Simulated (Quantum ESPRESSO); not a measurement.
# Band extrema and thermoelectric coefficients of Rb3TeBr (invented, antiperovskite type), part 3 of 5

How do electrons and holes move in Rb3TeBr (invented, antiperovskite type)? Find the band edges, their curvature and the transport coefficients against doping.

Quantum ESPRESSO 7.5; DFT PBE, scalar-relativistic, plane waves, GBRV ultrasoft pseudopotentials.

So far, gap on the ground-state mesh (eV): step 2 (a first look on a coarse mesh) 1.56; step 3 (relaxing cell and atoms, occupations fixed, SCF threshold …) 1.57. The relaxed cell has a = 6.912 Å (conventional setting).

### Step 4. Ground state

The self-consistent density of the unstrained cell, on which its band runs build.

Contents of scf.in:

```
 &control
    calculation='scf',
    prefix='x',
    outdir='./tmp',
    pseudo_dir='./pseudo',
    tprnfor=.true.,
    tstress=.true.,
 /
 &system
    ibrav=0,
    nat=5,
    ntyp=3,
    ecutwfc=40.0,
    ecutrho=240.0,
    occupations='fixed',
    nbnd=22,
 /
 &electrons
    conv_thr=1.0d-12,
    mixing_beta=0.7,
    electron_maxstep=100,
 /
ATOMIC_SPECIES
 Br     79.9040  Br.upf
 Te    127.6000  Te.upf
 Rb     85.4678  Rb.upf
CELL_PARAMETERS angstrom
     6.912070083    0.000000000    0.000000000
     0.000000000    6.912070083    0.000000000
     0.000000000    0.000000000    6.912070083
ATOMIC_POSITIONS crystal
 Br     0.000000000   0.000000000   0.000000000
 Te     0.500000000   0.500000000   0.500000000
 Rb     0.500000000   0.500000000   0.000000000
 Rb     0.500000000   0.000000000   0.500000000
 Rb     0.000000000   0.500000000   0.500000000
K_POINTS automatic
 4 4 4 0 0 0
```

Command:

```sh
> OMP_NUM_THREADS=1 mpirun -n 4 pw.x -nk 4 -in scf.in > scf.out
```

Log:

```text
[banner, memory and clock lines left out]
Program PWSCF v.7.5

     Message from routine setup:
     using ibrav=0 with symmetry is DISCOURAGED, use correct ibrav instead

     G-vector sticks info

     bravais-lattice index     =            0
     lattice parameter (alat)  =      13.0619  a.u.
     unit-cell volume          =    2228.5429 (a.u.)^3
     number of atoms/cell      =            5
     number of atomic types    =            3
     number of electrons       =        40.00
     number of Kohn-Sham states=           22
     kinetic-energy cutoff     =      40.0000  Ry
     charge density cutoff     =     240.0000  Ry
     scf convergence threshold =      1.0E-12
     mixing beta               =       0.7000
     number of iterations used =            8  plain     mixing
     Exchange-correlation= SLA  PW   PBE  PBE
                           (   1   4   3   4   0   0   0)

     celldm(1)=  13.061919  celldm(2)=   0.000000  celldm(3)=   0.000000
     celldm(4)=   0.000000  celldm(5)=   0.000000  celldm(6)=   0.000000

     crystal axes: (cart. coord. in units of alat)
               a(1) = (   1.000000   0.000000   0.000000 )
               a(2) = (   0.000000   1.000000   0.000000 )
               a(3) = (   0.000000   0.000000   1.000000 )

     reciprocal axes: (cart. coord. in units 2 pi/alat)
               b(1) = (  1.000000  0.000000  0.000000 )
               b(2) = (  0.000000  1.000000  0.000000 )
               b(3) = (  0.000000  0.000000  1.000000 )

     PseudoPot. # 1 for Br read from file:
     ./pseudo/Br.upf
     Pseudo is Ultrasoft + core correction, Zval =  7.0
     Using radial grid of  879 points,  6 beta functions with:
                l(1) =   0
                l(2) =   0
                l(3) =   1
                l(4) =   1
                l(5) =   2
                l(6) =   2
     Q(r) pseudized with  8 coefficients,  rinner =    1.100   1.100   1.100
                                                       1.100   1.100

     PseudoPot. # 2 for Te read from file:
     ./pseudo/Te.upf
     Pseudo is Ultrasoft + core correction, Zval =  6.0
     Using radial grid of  891 points,  5 beta functions with:
                l(1) =   0
                l(2) =   0
                l(3) =   1
                l(4) =   1
                l(5) =   2
     Q(r) pseudized with  6 coefficients,  rinner =    1.800   1.800   1.800
                                                       1.800   1.800

     PseudoPot. # 3 for Rb read from file:
     ./pseudo/Rb.upf
     Pseudo is Ultrasoft + core correction, Zval =  9.0
     Using radial grid of  881 points,  6 beta functions with:
                l(1) =   0
                l(2) =   0
                l(3) =   1
                l(4) =   1
                l(5) =   2
                l(6) =   2
     Q(r) pseudized with  8 coefficients,  rinner =    1.900   1.900   1.900
                                                       1.900   1.900

     atomic species   valence    mass     pseudopotential
     Br                7.00    79.90400     Br( 1.00)
     Te                6.00   127.60000     Te( 1.00)
     Rb                9.00    85.46780     Rb( 1.00)

     48 Sym. Ops., with inversion, found

   Cartesian axes

     site n.     atom                  positions (alat units)
         1        Br     tau(   1) = (   0.0000000   0.0000000   0.0000000  )
         2        Te     tau(   2) = (   0.5000000   0.5000000   0.5000000  )
         3        Rb     tau(   3) = (   0.5000000   0.5000000   0.0000000  )
         4        Rb     tau(   4) = (   0.5000000   0.0000000   0.5000000  )
         5        Rb     tau(   5) = (   0.0000000   0.5000000   0.5000000  )

     number of k points=    10
                       cart. coord. in units 2pi/alat
        k(    1) = (   0.0000000   0.0000000   0.0000000), wk =   0.0312500
        k(    2) = (   0.0000000   0.0000000   0.2500000), wk =   0.1875000
        k(    3) = (   0.0000000   0.0000000  -0.5000000), wk =   0.0937500
        k(    4) = (   0.0000000   0.2500000   0.2500000), wk =   0.3750000
        k(    5) = (   0.0000000   0.2500000  -0.5000000), wk =   0.3750000
        k(    6) = (   0.0000000  -0.5000000  -0.5000000), wk =   0.0937500
        k(    7) = (   0.2500000   0.2500000   0.2500000), wk =   0.2500000
        k(    8) = (   0.2500000   0.2500000  -0.5000000), wk =   0.3750000
        k(    9) = (   0.2500000  -0.5000000  -0.5000000), wk =   0.1875000
        k(   10) = (  -0.5000000  -0.5000000  -0.5000000), wk =   0.0312500

     Dense  grid:   140089 G-vectors     FFT dimensions: (  72,  72,  72)

     Smooth grid:    76237 G-vectors     FFT dimensions: (  54,  54,  54)

     Initial potential from superposition of free atoms

     starting charge      38.4832, renormalised to      40.0000

     negative rho (up, down):  2.290E-01 0.000E+00
     Starting wfcs are   38 randomized atomic wfcs

     per-process dynamical memory:   108.9 Mb

     Self-consistent Calculation

     iteration #  1     ecut=    40.00 Ry     beta= 0.70
     Davidson diagonalization with overlap
     ethr =  1.00E-02,  avg # of iterations =  2.0

     negative rho (up, down):  2.173E-01 0.000E+00

     total energy              =    -233.05134570 Ry
     estimated scf accuracy    <       0.46452740 Ry

     iteration #  2     ecut=    40.00 Ry     beta= 0.70
     Davidson diagonalization with overlap
     ethr =  1.16E-03,  avg # of iterations =  3.0

     negative rho (up, down):  2.203E-01 0.000E+00

     total energy              =    -233.17745566 Ry
     estimated scf accuracy    <       0.14528366 Ry

     iteration #  3     ecut=    40.00 Ry     beta= 0.70
     Davidson diagonalization with overlap
     ethr =  3.63E-04,  avg # of iterations =  2.7

     negative rho (up, down):  2.218E-01 0.000E+00

     total energy              =    -233.20825127 Ry
     estimated scf accuracy    <       0.00297872 Ry

     iteration #  4     ecut=    40.00 Ry     beta= 0.70
     Davidson diagonalization with overlap
     ethr =  7.45E-06,  avg # of iterations =  5.3

     negative rho (up, down):  2.218E-01 0.000E+00

     total energy              =    -233.20888224 Ry
     estimated scf accuracy    <       0.00049015 Ry

     iteration #  5     ecut=    40.00 Ry     beta= 0.70
     Davidson diagonalization with overlap
     ethr =  1.23E-06,  avg # of iterations =  4.7

     negative rho (up, down):  2.216E-01 0.000E+00

     total energy              =    -233.20902470 Ry
     estimated scf accuracy    <       0.00008896 Ry

     iteration #  6     ecut=    40.00 Ry     beta= 0.70
     Davidson diagonalization with overlap
     ethr =  2.22E-07,  avg # of iterations =  2.9

     negative rho (up, down):  2.213E-01 0.000E+00

     total energy              =    -233.20904620 Ry
     estimated scf accuracy    <       0.00000534 Ry

     iteration #  7     ecut=    40.00 Ry     beta= 0.70
     Davidson diagonalization with overlap
     ethr =  1.34E-08,  avg # of iterations =  4.6

     negative rho (up, down):  2.212E-01 0.000E+00

     total energy              =    -233.20904963 Ry
     estimated scf accuracy    <       0.00000233 Ry

     iteration #  8     ecut=    40.00 Ry     beta= 0.70
     Davidson diagonalization with overlap
     ethr =  5.83E-09,  avg # of iterations =  2.0

     negative rho (up, down):  2.211E-01 0.000E+00

     total energy              =    -233.20904949 Ry
     estimated scf accuracy    <       0.00000051 Ry

     iteration #  9     ecut=    40.00 Ry     beta= 0.70
     Davidson diagonalization with overlap
     ethr =  1.27E-09,  avg # of iterations =  2.9

     negative rho (up, down):  2.211E-01 0.000E+00

     total energy              =    -233.20904970 Ry
     estimated scf accuracy    <       0.00000007 Ry

     iteration # 10     ecut=    40.00 Ry     beta= 0.70
     Davidson diagonalization with overlap
     ethr =  1.76E-10,  avg # of iterations =  2.6

     negative rho (up, down):  2.211E-01 0.000E+00

     total energy              =    -233.20904969 Ry
     estimated scf accuracy    <       0.00000003 Ry

     iteration # 11     ecut=    40.00 Ry     beta= 0.70
     Davidson diagonalization with overlap
     ethr =  6.86E-11,  avg # of iterations =  2.8

     negative rho (up, down):  2.211E-01 0.000E+00

     total energy              =    -233.20904970 Ry
     estimated scf accuracy    <          3.3E-09 Ry

     iteration # 12     ecut=    40.00 Ry     beta= 0.70
     Davidson diagonalization with overlap
     ethr =  8.15E-12,  avg # of iterations =  2.2

     negative rho (up, down):  2.211E-01 0.000E+00

     total energy              =    -233.20904970 Ry
     estimated scf accuracy    <          6.1E-10 Ry

     iteration # 13     ecut=    40.00 Ry     beta= 0.70
     Davidson diagonalization with overlap
     ethr =  1.54E-12,  avg # of iterations =  3.1

     negative rho (up, down):  2.211E-01 0.000E+00

     total energy              =    -233.20904970 Ry
     estimated scf accuracy    <          7.4E-11 Ry

     iteration # 14     ecut=    40.00 Ry     beta= 0.70
     Davidson diagonalization with overlap
     ethr =  1.84E-13,  avg # of iterations =  4.2

     negative rho (up, down):  2.211E-01 0.000E+00

     total energy              =    -233.20904970 Ry
     estimated scf accuracy    <          1.2E-11 Ry

     iteration # 15     ecut=    40.00 Ry     beta= 0.70
     Davidson diagonalization with overlap
     ethr =  1.00E-13,  avg # of iterations =  1.0

     negative rho (up, down):  2.211E-01 0.000E+00

     total energy              =    -233.20904970 Ry
     estimated scf accuracy    <          1.2E-11 Ry

     iteration # 16     ecut=    40.00 Ry     beta= 0.70
     Davidson diagonalization with overlap
     ethr =  1.00E-13,  avg # of iterations =  1.7

     negative rho (up, down):  2.211E-01 0.000E+00

     End of self-consistent calculation

          k = 0.0000 0.0000 0.0000 (  9459 PWs)   bands (ev):

   -26.1061 -26.0992 -26.0992 -12.0932 -10.2813 -10.2813 -10.2813 -10.2505
   -10.2505 -10.2505 -10.1115 -10.1115 -10.1115  -7.9018  -0.3458  -0.3458
    -0.3458   0.8516   0.8516   0.8516   2.4253   4.3291

          k = 0.0000 0.0000 0.2500 (  9506 PWs)   bands (ev):

   -26.1052 -26.1001 -26.0992 -12.0933 -10.2766 -10.2754 -10.2754 -10.2527
   -10.2527 -10.2510 -10.1585 -10.1151 -10.1151  -7.8060  -0.3902  -0.3454
    -0.3454   0.4531   0.8157   0.8157   2.8230   4.3380

          k = 0.0000 0.0000-0.5000 (  9530 PWs)   bands (ev):

   -26.1038 -26.1015 -26.0992 -12.0934 -10.2667 -10.2667 -10.2656 -10.2575
   -10.2575 -10.2515 -10.2092 -10.1189 -10.1189  -7.7108  -0.4306  -0.3450
    -0.3450   0.1270   0.7809   0.7809   3.6173   3.6955

          k = 0.0000 0.2500 0.2500 (  9517 PWs)   bands (ev):

   -26.1044 -26.1004 -26.0997 -12.0933 -10.2893 -10.2700 -10.2649 -10.2628
   -10.2540 -10.2395 -10.2198 -10.1192 -10.0903  -7.7154  -0.3914  -0.3912
    -0.3458   0.4271   0.4679   0.7843   3.1482   4.5731

          k = 0.0000 0.2500-0.5000 (  9540 PWs)   bands (ev):

   -26.1031 -26.1015 -26.0999 -12.0933 -10.2917 -10.2833 -10.2622 -10.2589
   -10.2575 -10.2535 -10.2325 -10.1234 -10.0820  -7.6248  -0.4332  -0.4005
    -0.3461   0.1468   0.4382   0.7539   3.8739   3.8878

          k = 0.0000-0.5000-0.5000 (  9540 PWs)   bands (ev):

   -26.1015 -26.1015 -26.1015 -12.0932 -10.3358 -10.2930 -10.2591 -10.2591
   -10.2574 -10.2574 -10.2226 -10.1282 -10.0636  -7.5381  -0.4493  -0.4493
    -0.3473   0.1595   0.1595   0.7277   4.3405   4.6783

          k = 0.2500 0.2500 0.2500 (  9513 PWs)   bands (ev):

   -26.1038 -26.1003 -26.1003 -12.0932 -10.3166 -10.2758 -10.2758 -10.2645
   -10.2445 -10.2445 -10.2366 -10.0920 -10.0920  -7.6291  -0.3996  -0.3778
    -0.3778   0.4180   0.4273   0.4273   3.4443   4.7482

          k = 0.2500 0.2500-0.5000 (  9514 PWs)   bands (ev):

   -26.1026 -26.1015 -26.1003 -12.0931 -10.3519 -10.2848 -10.2817 -10.2748
   -10.2424 -10.2348 -10.2311 -10.0939 -10.0783  -7.5422  -0.4217  -0.4020
    -0.3635   0.1275   0.3869   0.4134   4.0539   4.1804

          k = 0.2500-0.5000-0.5000 (  9532 PWs)   bands (ev):

   -26.1015 -26.1015 -26.1015 -12.0928 -10.3994 -10.2935 -10.2835 -10.2835
   -10.2330 -10.2330 -10.2226 -10.0892 -10.0635  -7.4588  -0.4181  -0.4181
    -0.3643   0.1071   0.1071   0.3621   4.3691   4.6958

          k =-0.5000-0.5000-0.5000 (  9568 PWs)   bands (ev):

   -26.1015 -26.1015 -26.1015 -12.0924 -10.4490 -10.2940 -10.2940 -10.2940
   -10.2226 -10.2226 -10.2226 -10.0635 -10.0635  -7.3782  -0.3811  -0.3811
    -0.3811   0.0495   0.0495   0.0495   4.7507   4.9432

     highest occupied, lowest unoccupied level (ev):     0.8516    2.4253

!    total energy              =    -233.20904970 Ry
     estimated scf accuracy    <          7.7E-13 Ry

     The total energy is the sum of the following terms:
     one-electron contribution =     -88.28661912 Ry
     hartree contribution      =      52.30642219 Ry
     xc contribution           =     -79.91249085 Ry
     ewald contribution        =    -117.31636192 Ry

     convergence has been achieved in  16 iterations

     negative rho (up, down):  2.211E-01 0.000E+00

     Forces acting on atoms (cartesian axes, Ry/au):

     atom    1 type  1   force =     0.00000000    0.00000000    0.00000000
     atom    2 type  2   force =     0.00000000    0.00000000    0.00000000
     atom    3 type  3   force =     0.00000000    0.00000000    0.00000000
     atom    4 type  3   force =     0.00000000    0.00000000    0.00000000
     atom    5 type  3   force =     0.00000000    0.00000000    0.00000000

     Total force =     0.000000     Total SCF correction =     0.000000

     Computing stress (Cartesian axis) and pressure

     negative rho (up, down):  2.211E-01 0.000E+00
          total   stress  (Ry/bohr**3)                   (kbar)     P=        0.01
   0.00000008   0.00000000   0.00000000            0.01        0.00        0.00
   0.00000000   0.00000008   0.00000000            0.00        0.01        0.00
   0.00000000   0.00000000   0.00000008            0.00        0.00        0.01

     XML data file, charge density, pseudopotentials, collected wavefunctions
```

Elapsed: 31 s, on 4 MPI ranks of Intel Xeon Platinum 8488C (Sapphire Rapids), shared host; peak memory 0.25 GiB; 2.1 min of CPU time.

At this level the gap is 1.57 eV on the k-mesh of the self-consistent run, which can miss the band edges.

(Part 3 of 5 ends here.)

[Launcher and loader lines and one remark on files are left out of these logs.]

[Logs are printed without paths, hosts, clocks, repeated set-up lines and the standing remarks that a program may print on its own settings, such as how far it seeks lower states.]

[Hosts, paths, dates, database ids (printed as entryN), source tags and the programs' standing remarks are cut or masked in the printed files.]
